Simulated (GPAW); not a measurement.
Some values are withheld and marked by numbers in brackets.

**1T-VS2 monolayer in an electric field**

The cell holds 3 atoms: 2 S and 1 V. Its edges and angles: a = 3.191 Å, b = 3.191 Å, c = 20.945 Å, α = 90.0°, β = 90.0°, γ = 120.0°. Vacuum lies along c.

```yaml
method: GPAW, PAW setups; slab in vacuum (and 2 further levels or steps)
program: GPAW 26.7.0
settings_of_one_run: mode pw, cutoff 400 eV, PBE, k mesh (12, 12), fermi-dirac smearing, smearing width 0.05 eV, nbands 160, dipole on, probe 6.8 Å, vac 9 Å, collinear spin, starting moments 0 1 0 μB
cost: 9 runs, 34 min in all on 1 thread of Intel Xeon Platinum 8488C (Sapphire Rapids), shared host (the runs of this entry)
notes: One magnetic start was tried; another order may lie lower. The layer’s cell and atoms come from the relaxation; spin-orbit coupling and temperature are left out.
work_function_both_faces: 5.53 eV
dipole_along_the_normal: -1.3e-4 e Å
induced_dipole_per_field: [1]
out_of_plane_polarisability_per_area_alpha_eps_0_a: 4.97 Å
```

**Question.** What are the withheld values?

[1] induced dipole per field (1T-VS2 monolayer): 0.242 e Å per V/Å. The field induces 0.242 e Å per V/Å, a polarisable thickness α/(ε0 A) of 4.97 Å beside 2.94 Å between the outermost nuclei. A perfect conductor would give the distance between its two image planes; a dielectric of thickness t gives t(1 - 1/ε).

[Logs are printed without paths, hosts, clocks, repeated set-up lines and the standing remarks that a program may print on its own settings, such as how far it seeks lower states.]

[Hosts, paths, dates, database ids (printed as entryN), source tags and the programs' standing remarks are cut or masked in the printed files.]
